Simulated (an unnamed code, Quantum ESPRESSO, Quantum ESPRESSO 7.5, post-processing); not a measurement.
## 1T-MgCl2, 1 layer: response to a perpendicular field

How does 1T-MgCl2, 1 layer respond to a gate-like field without added charge?

Main program and level: Quantum ESPRESSO 7.5; plane-wave DFT, vdW-DF-cx, GBRV ultrasoft pseudopotentials made under PBE (geometry and cross-check by the unnamed code with PAW datasets; geometry under PBE).

Most raw output is cut from this account.

### Step 1. Set-up

The cell holds 3 atoms: 2 Cl and 1 Mg. Cell: a = 3.660 Å, b = 3.660 Å, c = 19.188 Å, α = 90.0°, β = 90.0°, γ = 120.0°. It derives from MgCl2. Vacuum lies along c.

### Step 2. Geometry from the unnamed code

The geometry comes first, from a plane-wave PAW code, so that the later runs on this slab share one structure.

Input file input.yaml:

```yaml
crystal:
  lattice:
    - [3.66, 0.0, 0.0]
    - [-1.83, 3.1696529779, 0.0]
    - [0.0, 0.0, 19.1879856032]
  atoms:
    - { symbol: Cl, position: [0.6666666667, 0.3333333333, 0.4429855315] }
    - { symbol: Mg, position: [0.0, 0.0, 0.5] }
    - { symbol: Cl, position: [0.3333333333, 0.6666666667, 0.5570144685] }
kpoints:
  mp_grid: { grid: [12, 12, 1] }
hamiltonian:
  xc: pbe
scf:
  occupations: { method: fermi_dirac, width: 0.05 }
  convergence: { dr2_threshold: 1.0e-08 }
efield:
  axis: 3
  dipole_correction: true
  ramp_position: 0.97
  ramp_width: 0.04
relax:
  f_tol: 0.01
  cell: { fix: [c, alpha, beta] }
output:
  write_potential: true
  write_density: true
  volumetric_format: npy
```

On the command line:

```
$ dft run input.yaml --threads 4 --pin off --max-ram 8192MiB --backend cpu --events-out ev --progress --plain --runs-dir out
```

Run time: 17 s. Hardware: 4 threads of Arm Neoverse N1, shared host; peak memory 0.46 GiB.

Step by step:

```csv
step,energy less that of the first step (eV),largest force component (eV/Å),pressure (GPa),volume (Å³)
1,0.0000,2.3347,3.25,222.60
2,-0.5614,0.6615,0.97,221.77
3,-0.6186,0.1058,0.26,221.22
4,-0.6214,0.0116,0.08,222.58
5,-0.6219,0.0071,0.01,223.83
6*,-0.6219,0.0071,0.01,223.83
```

Relaxation steps marked * repeat the geometry before them on a plane-wave basis chosen anew for their cell, so energy and pressure can jump there.

Forces are held to the 6 operations that the run works with; a distortion that breaks them can't arise in this run.

```
cell as run  before  after  change
      a (Å)   3.660  3.670  +0.3 %
      b (Å)   3.660  3.670  +0.3 %
```

The atoms that moved most (Å, along periodic axes as changes of fractional coordinates times the final cell, across vacuum about the mean position):

```csv
atom,dx,dy,dz,length
Cl3,0.000,0.000,0.281,0.281
Cl1,0.000,0.000,-0.281,0.281
```

Final coordinates:

```xyz
3
Lattice="3.6701 0.0000 0.0000 -1.8350 3.1784 0.0000 0.0000 0.0000 19.1880" Properties=species:S:1:pos:R:3
Cl    1.8350    1.0595    8.2185
Mg    0.0000    0.0000    9.5940
Cl    0.0000    2.1189   10.9695
```

Numbers from this step:

| Item | Value |
| --- | --- |
| free energy | -4088.4067 eV |
| Fermi energy | -2.190 eV |
| gap by band count | 5.980 eV |
| symmetry operations | 6 |
| dipole along the normal | -2.55e-5 e·Å |
| vacuum level at the upper face over a Fermi level inside the gap | 5.229 eV |
| vacuum level at the lower face over a Fermi level inside the gap | 5.228 eV |

### Step 3. SCF with pw.x: no field

The zero-field run is the reference. tefield and dipfield are on already, so that all runs share k-points and boundary.

Level of this step: plane-wave DFT, vdW-DF-cx, GBRV ultrasoft pseudopotentials made under PBE (Quantum ESPRESSO 7.5). input_dft overrides the functional of the files.

Input file f0.in:

```
&control
  prefix = 'f0'
  outdir = './out'
  pseudo_dir = './pseudo'
  calculation = 'scf'
  tprnfor = .true.
  tefield = .true.
  dipfield = .true.
/
&system
  ibrav = 0
  nat = 3
  ntyp = 2
  ecutwfc = 40
  ecutrho = 200
  input_dft = 'vdw-df-cx'
  occupations = 'smearing'
  smearing = 'fd'
  degauss = 0.004
  edir = 3
  emaxpos = 0.97
  eopreg = 0.04
  eamp = 0.0
/
&electrons
  conv_thr = 1e-09
  mixing_beta = 0.4
  electron_maxstep = 120
  mixing_mode = 'plain'
/
ATOMIC_SPECIES
  Cl  35.4500  cl_pbe_v1.4.uspp.F.UPF
  Mg  24.3050  mg_pbe_v1.4.uspp.F.UPF
CELL_PARAMETERS angstrom
  3.67007034047250 0.00000000000000 0.00000000000000
  -1.83503517023625 3.17837414852499 -0.00000000000000
  0.00000000000000 0.00000000000000 19.18798560320000
ATOMIC_POSITIONS crystal
  Cl  0.666666666667 0.333333333333 0.428316550165
  Mg  -0.000000000000 0.000000000000 0.499999936859
  Cl  0.333333333333 0.666666666667 0.571683512976
K_POINTS automatic
  12 12 1 0 0 0
```

On the command line:

```
$ OMP_NUM_THREADS=1 mpirun -n 4 pw.x -nk 4 -in f0.in > f0.out
```

Numbers from this step:

```
free energy                          : -2613.9799 eV
Fermi energy                         : -2.312 eV
dipole along the normal              : 0 e·Å
valence top, on the run's zero       : -5.310 eV
conduction bottom, on the run's zero : 0.6585 eV
gap by band count                    : 5.968 eV
```

The run needed 10 iterations to bring the estimated error under 1e-09 Ry; the largest force on any atom, held or free, is 0.05 eV/Å.

### Step 4. Potential by pp.x

plot_num = 11 writes the bare and Hartree potential. It leaves out exchange and correlation, which fade slowly, so it flattens close to the surface.

Input file f0.pot.in:

```
&inputpp
  prefix = 'f0'
  outdir = './out'
  filplot = 'f0.pot.dat'
  plot_num = 11
/
```

On the command line:

```
$ OMP_NUM_THREADS=1 mpirun -n 4 pp.x -in f0.pot.in > f0.pot.out
```

Numbers from this step:

```
slope of the potential above                                          : 1.82e-5 eV/Å
upper vacuum line continued to the top atoms, over the valence top    : 8.346 eV
slope of the potential below                                          : -4.66e-6 eV/Å
lower vacuum line continued to the bottom atoms, over the valence top : 8.346 eV
vacuum level at the upper face over the valence top of the mesh       : 8.346 eV
vacuum level at the lower face over the valence top of the mesh       : 8.346 eV
```

The vacuum is flat to 0.1 meV/Å, so its level is well defined. Inside the slab the curve depends on the local part of the pseudopotentials; only the vacuum level has a meaning of its own.

### Step 5. Bands along a path: no field

The density is frozen and the levels are solved along a path.

f0.bands.in, as its differences from the input of step 3:

```diff
@@ -1,7 +1,6 @@
 &control
-  prefix = 'f0'
+  prefix = 'f0.bands'
   outdir = './out'
   pseudo_dir = './pseudo'
-  calculation = 'scf'
-  tprnfor = .true.
+  calculation = 'bands'
   tefield = .true.
@@ -23,8 +22,9 @@
   eamp = 0.0
+  nbnd = 18
 /
 &electrons
-  conv_thr = 1e-09
+  conv_thr = 1e-07
   mixing_beta = 0.4
   electron_maxstep = 120
-  mixing_mode = 'plain'
+  mixing_mode = 'local-TF'
 /
@@ -41,3 +41,7 @@
   Cl  0.333333333333 0.666666666667 0.571683512976
-K_POINTS automatic
-  12 12 1 0 0 0
+K_POINTS crystal_b
+4
+  0.0000000000 0.0000000000 0.0000000000 14
+  0.5000000000 0.0000000000 0.0000000000 14
+  0.3333333333 0.3333333333 0.0000000000 14
+  0.0000000000 0.0000000000 0.0000000000 1
```

On the command line:

```
$ cp -r out/f0.save out/f0.bands.save
$ cp out/f0.xml out/f0.bands.xml
$ OMP_NUM_THREADS=1 mpirun -n 4 pw.x -nk 4 -in f0.bands.in > f0.bands.out
```

Numbers from this step:

| Quantity | Value |
| --- | --- |
| conduction bottom, on the run's zero | 0.6586 eV |
| gap by band count | 5.969 eV |

Band numbers count within the set of bands kept for display. Electronic bands along the path, in eV, zero at the highest filled level of the SCF mesh; v1 is the highest filled band, c1 the lowest empty one:

```csv
point,v4,v3,v2,v1,c1
Γ,-0.37,-0.24,0.00,0.00,5.97
halfway,-0.93,-0.72,-0.16,-0.12,7.33
M,-1.01,-0.87,-0.37,-0.34,7.02
halfway,-1.54,-1.02,-0.51,-0.31,7.61
K,-2.11,-1.40,-0.41,-0.41,8.02
halfway,-1.30,-0.62,-0.45,-0.10,7.74
Γ,-0.37,-0.24,0.00,0.00,5.97
```

Along this path the valence top lies at Γ and the conduction bottom at Γ.

### Step 6. Self-consistent run: field 0.1 V/Å

eamp is the field in Hartree atomic units (1 a.u. = 51.42 V/Å). With dipfield on, it is the field in the vacuum beside an isolated sheet. The run starts from the density of the one before.

f1.in, as its differences from the input of step 3:

```diff
@@ -1,3 +1,3 @@
 &control
-  prefix = 'f0'
+  prefix = 'f1'
   outdir = './out'
@@ -22,3 +22,3 @@
   eopreg = 0.04
-  eamp = 0.0
+  eamp = 0.00194469
 /
@@ -29,2 +29,3 @@
   mixing_mode = 'plain'
+  startingpot = 'file'
 /
```

On the command line:

```
$ cp -r out/f0.save out/f1.save
$ OMP_NUM_THREADS=1 mpirun -n 4 pw.x -nk 4 -in f1.in > f1.out
```

Read from the output:

| Item | Value |
| --- | --- |
| free energy | -2613.9811 eV |
| Fermi energy | -2.31 eV |
| dipole along the normal | 0.02421 e·Å |
| valence top, on the run's zero | -5.292 eV |
| conduction bottom, on the run's zero | 0.6660 eV |
| gap by band count | 5.958 eV |

The dipole goes from -0.0000 to 0.0242 e Å, 0.2421 e Å per V/Å.

### Step 7. Potential by pp.x

Input file f1.pot.in:

```
&inputpp
  prefix = 'f1'
  outdir = './out'
  filplot = 'f1.pot.dat'
  plot_num = 11
/
```

On the command line:

```
$ OMP_NUM_THREADS=1 mpirun -n 4 pp.x -in f1.pot.in > f1.pot.out
```

This step gave:

```
slope of the potential above                                          : 0.1000 eV/Å
upper vacuum line continued to the top atoms, over the valence top    : 8.293 eV
slope of the potential below                                          : 0.09999 eV/Å
lower vacuum line continued to the bottom atoms, over the valence top : 8.394 eV
```

The slope in the vacuum is 0.100 eV/Å for an applied 0.10 V/Å, as it should be.

### Step 8. Self-consistent run: field 0.2 V/Å

f2.in, as its differences from the input of step 6:

```diff
@@ -1,3 +1,3 @@
 &control
-  prefix = 'f1'
+  prefix = 'f2'
   outdir = './out'
@@ -22,3 +22,3 @@
   eopreg = 0.04
-  eamp = 0.00194469
+  eamp = 0.00388938
 /
```

On the command line:

```
$ cp -r out/f0.save out/f2.save
$ OMP_NUM_THREADS=1 mpirun -n 4 pw.x -nk 4 -in f2.in > f2.out
```

Numbers from this step:

- free energy: -2613.9847 eV
- Fermi energy: -2.333 eV
- dipole along the normal: 0.04838 e·Å
- valence top, on the run's zero: -5.268 eV
- conduction bottom, on the run's zero: 0.6561 eV
- gap by band count: 5.924 eV

The dipole goes from -0.0000 to 0.0484 e Å, 0.2419 e Å per V/Å.

### Step 9. Potential by pp.x

Input file f2.pot.in:

```
&inputpp
  prefix = 'f2'
  outdir = './out'
  filplot = 'f2.pot.dat'
  plot_num = 11
/
```

On the command line:

```
$ OMP_NUM_THREADS=1 mpirun -n 4 pp.x -in f2.pot.in > f2.pot.out
```

Read from the output:

| Quantity | Value |
| --- | --- |
| slope of the potential above | 0.2000 eV/Å |
| upper vacuum line continued to the top atoms, over the valence top | 8.235 eV |
| slope of the potential below | 0.2000 eV/Å |
| lower vacuum line continued to the bottom atoms, over the valence top | 8.435 eV |

The slope in the vacuum is 0.200 eV/Å for an applied 0.20 V/Å, as it should be.

### Step 10. Bands along a path: field 0.2 V/Å

f2.bands.in, as its differences from the input of step 5:

```diff
@@ -1,3 +1,3 @@
 &control
-  prefix = 'f0.bands'
+  prefix = 'f2.bands'
   outdir = './out'
@@ -21,3 +21,3 @@
   eopreg = 0.04
-  eamp = 0.0
+  eamp = 0.00388938
   nbnd = 18
```

On the command line:

```
$ cp -r out/f2.save out/f2.bands.save
$ cp out/f2.xml out/f2.bands.xml
$ OMP_NUM_THREADS=1 mpirun -n 4 pw.x -nk 4 -in f2.bands.in > f2.bands.out
```

Read from the output:

| Property | Result |
| --- | --- |
| conduction bottom, on the run's zero | 0.6560 eV |

Band numbers count within the set of bands kept for display. The electronic bands at the labelled points (eV, zero at the highest filled level of the SCF mesh; v1 is the highest filled band, c1 the lowest empty one):

```
  point     v4     v3     v2     v1    c1
      Γ  -0.40  -0.25   0.00   0.00  5.92
halfway  -0.94  -0.75  -0.17  -0.13  7.26
      M  -1.03  -0.89  -0.38  -0.35  7.00
halfway  -1.56  -1.03  -0.52  -0.32  7.60
      K  -2.09  -1.41  -0.46  -0.38  8.01
halfway  -1.31  -0.65  -0.45  -0.11  7.67
      Γ  -0.40  -0.25   0.00   0.00  5.92
```

Upper empty bands that drop with the field can be states of the vacuum, held by the sawtooth; they depend on the cell's width.

Along this path the valence top lies at Γ and the conduction bottom at Γ.

### Step 11. SCF with pw.x: field -0.2 V/Å

f3.in, as its differences from the input of step 8:

```diff
@@ -1,3 +1,3 @@
 &control
-  prefix = 'f2'
+  prefix = 'f3'
   outdir = './out'
@@ -22,3 +22,3 @@
   eopreg = 0.04
-  eamp = 0.00388938
+  eamp = -0.00388938
 /
```

On the command line:

```
$ cp -r out/f0.save out/f3.save
$ OMP_NUM_THREADS=1 mpirun -n 4 pw.x -nk 4 -in f3.in > f3.out
```

This step gave:

| Item | Value |
| --- | --- |
| Fermi energy | -2.395 eV |
| dipole along the normal | -0.04838 e·Å |
| valence top, on the run's zero | -5.329 eV |
| conduction bottom, on the run's zero | 0.5945 eV |

The dipole goes from -0.0000 to -0.0484 e Å, 0.2419 e Å per V/Å.

### Step 12. Electrostatic potential

Input file f3.pot.in:

```
&inputpp
  prefix = 'f3'
  outdir = './out'
  filplot = 'f3.pot.dat'
  plot_num = 11
/
```

On the command line:

```
$ OMP_NUM_THREADS=1 mpirun -n 4 pp.x -in f3.pot.in > f3.pot.out
```

Read from the output:

| Quantity | Value |
| --- | --- |
| slope of the potential above | -0.2000 eV/Å |
| upper vacuum line continued to the top atoms, over the valence top | 8.435 eV |
| slope of the potential below | -0.2000 eV/Å |
| lower vacuum line continued to the bottom atoms, over the valence top | 8.235 eV |

The slope in the vacuum is -0.200 eV/Å for an applied -0.20 V/Å, as it should be.

Each curve counts from the valence top of its own run.

The potential energy (potential at 0 V/Å) oscillates, so the rows of the table below give means over windows of 1 Å about each position, cut where the curve ends. Its maxima inside the range that stand out by 2 % of the span (Å: eV): 9.0: -0.485, 10.2: -0.485. Its minima: 8.2: -8.39, 9.6: -4.87, 11.0: -8.39.

The runs together. Table of potential energy by z; means over each step:

```csv
z (Å),potential at 0 V/Å (eV),potential at 0.1 V/Å (eV),potential at 0.2 V/Å (eV),potential at -0.2 V/Å (eV)
0,8.35,7.67,7.00,9.67
1,8.35,7.67,6.99,9.68
2,8.35,7.77,7.19,9.48
3,8.35,7.87,7.39,9.28
4,8.35,7.97,7.59,9.08
5,8.34,8.07,7.79,8.88
6,8.31,8.13,7.95,8.64
7,7.30,7.21,7.11,7.46
8,-3.67,-3.71,-3.76,-3.60
9,-2.45,-2.47,-2.50,-2.42
10,-2.54,-2.53,-2.52,-2.58
11,-5.11,-5.07,-5.04,-5.19
12,6.41,6.48,6.54,6.24
13,8.27,8.43,8.57,7.95
14,8.34,8.59,8.84,7.83
15,8.35,8.70,9.04,7.63
16,8.35,8.80,9.24,7.43
17,8.35,8.90,9.44,7.23
18,8.35,9.00,9.64,7.03
19,8.35,8.69,9.03,7.64
```

### Step 13. Band structure: field -0.2 V/Å

f3.bands.in, as its differences from the input of step 10:

```diff
@@ -1,3 +1,3 @@
 &control
-  prefix = 'f2.bands'
+  prefix = 'f3.bands'
   outdir = './out'
@@ -21,3 +21,3 @@
   eopreg = 0.04
-  eamp = 0.00388938
+  eamp = -0.00388938
   nbnd = 18
```

On the command line:

```
$ cp -r out/f3.save out/f3.bands.save
$ cp out/f3.xml out/f3.bands.xml
$ OMP_NUM_THREADS=1 mpirun -n 4 pw.x -nk 4 -in f3.bands.in > f3.bands.out
```

Band numbers count within the set of bands kept for display. Electronic bands along the path, in eV, zero at the highest filled level of the SCF mesh; v1 is the highest filled band, c1 the lowest empty one:

(Unchanged from step 10.)

Upper empty bands that drop with the field can be states of the vacuum, held by the sawtooth; they depend on the cell's width.

Along this path the valence top lies at Γ and the conduction bottom at Γ.

### Step 14. Density by pp.x

The density shows how far the electrons spill into the vacuum.

Input file f0.rho.in:

```
&inputpp
  prefix = 'f0'
  outdir = './out'
  filplot = 'f0.rho.dat'
  plot_num = 0
/
```

On the command line:

```
$ OMP_NUM_THREADS=1 mpirun -n 4 pp.x -in f0.rho.in > f0.rho.out
```

This step gave:

```
electrons by integration : 24.00 e
```

The valence density, planar mean oscillates, so the rows of the table below give means over windows of 1 Å about each position, cut where the curve ends. Its maxima inside the range that stand out by 2 % of the span (Å: e/Å³): 8.4: 0.429, 9.6: 1.33, 10.8: 0.429. Its minima: 9.1: 0.281, 10.1: 0.281.

Mean over planes. The valence density, planar mean by z; means over each step:

```
z (Å)  valence density, planar mean (e/Å³)
    5                               8.9e-5
    6                              0.00224
    7                               0.0632
    8                                0.369
    9                                0.476
   10                                0.636
   11                                0.398
   12                                0.108
   13                              0.00421
   14                               1.6e-4
   15                               6.1e-6
```

Valence density in the ca plane at fractional y = 0.000, with atoms of Mg within 0.2 Å of it. It is the smooth field of the valence electrons, not physical close to the nuclei.

Values in e/Å³, 6 rows by 16 columns, each cell a mean:
```
 0  0  0  0  0  0  0  0  5  2  0  0  0  0  0  0
 0  0  0  0  0  0  0  0  0  0  0  0  0  0  0  0
 0  0  0  0  0  0  0  0  0  0  0  0  0  0  0  0
 0  0  0  0  0  0  0  0  0  0  0  0  0  0  0  0
 0  0  0  0  0  0  0  0  0  0  0  0  0  0  0  0
 0  0  0  0  0  0  0  0 12  5  0  0  0  0  0  0
```
Columns run along c (16.0 Å, from fractional 0.05 to 0.88 of the cell), rows up along a (3.7 Å). Atoms in or near the plane, at fractional coordinates: Mg at (0.50, 0.00).

The density integrates to 24.000 electrons, as the 24 of the input ask.

### Step 15. Valence density

Input file f2.rho.in:

```
&inputpp
  prefix = 'f2'
  outdir = './out'
  filplot = 'f2.rho.dat'
  plot_num = 0
/
```

On the command line:

```
$ OMP_NUM_THREADS=1 mpirun -n 4 pp.x -in f2.rho.in > f2.rho.out
```

### Step 16. Charge moved by a field of 0.2 V/Å

Numbers from this step:

| Property | Result |
| --- | --- |
| largest charge moved across a plane | 9.33e-4 e/Å² |
| dipole step | -0.7506 eV |

Planar mean against z:

z (Å), planar mean (e/Å³) and a bar from the least value:
```
      3.0    0.00000 ###############
      3.5    0.00000 ###############
      4.0    0.00000 ###############
      4.5    0.00000 ###############
      5.0    0.00001 ###############
      5.5    0.00003 ###############
      6.0    0.00009 #################
      6.5    0.00023 ####################
      7.0    0.00055 ###########################
      7.5    0.00069 ##############################
      8.0    0.00027 #####################
      8.5   -0.00004 ##############
      9.0   -0.00043 #####
      9.5   -0.00012 ############
     10.0    0.00039 #######################
     10.5    0.00019 ###################
     11.0   -0.00016 ###########
     11.5   -0.00055 ###
     12.0   -0.00067 
     12.5   -0.00032 ########
     13.0   -0.00012 ############
     13.5   -0.00004 ##############
     14.0   -0.00001 ###############
     14.5    0.00000 ###############
     15.0    0.00000 ###############
     15.5    0.00000 ###############
     16.0    0.00000 ###############
```

(Continued in part 2 of 2.)

[Logs are printed without paths, hosts, clocks, repeated set-up lines and the standing remarks that a program may print on its own settings, such as how far it seeks lower states.]

[Hosts, paths, dates, database ids (printed as entryN), source tags and the programs' standing remarks are cut or masked in the printed files.]

[Maps of the electrostatic potential energy from the unnamed code leave out the sawtooth potential of an applied field or a dipole correction, so their vacuum need not be flat; planar profiles and work functions include it.]
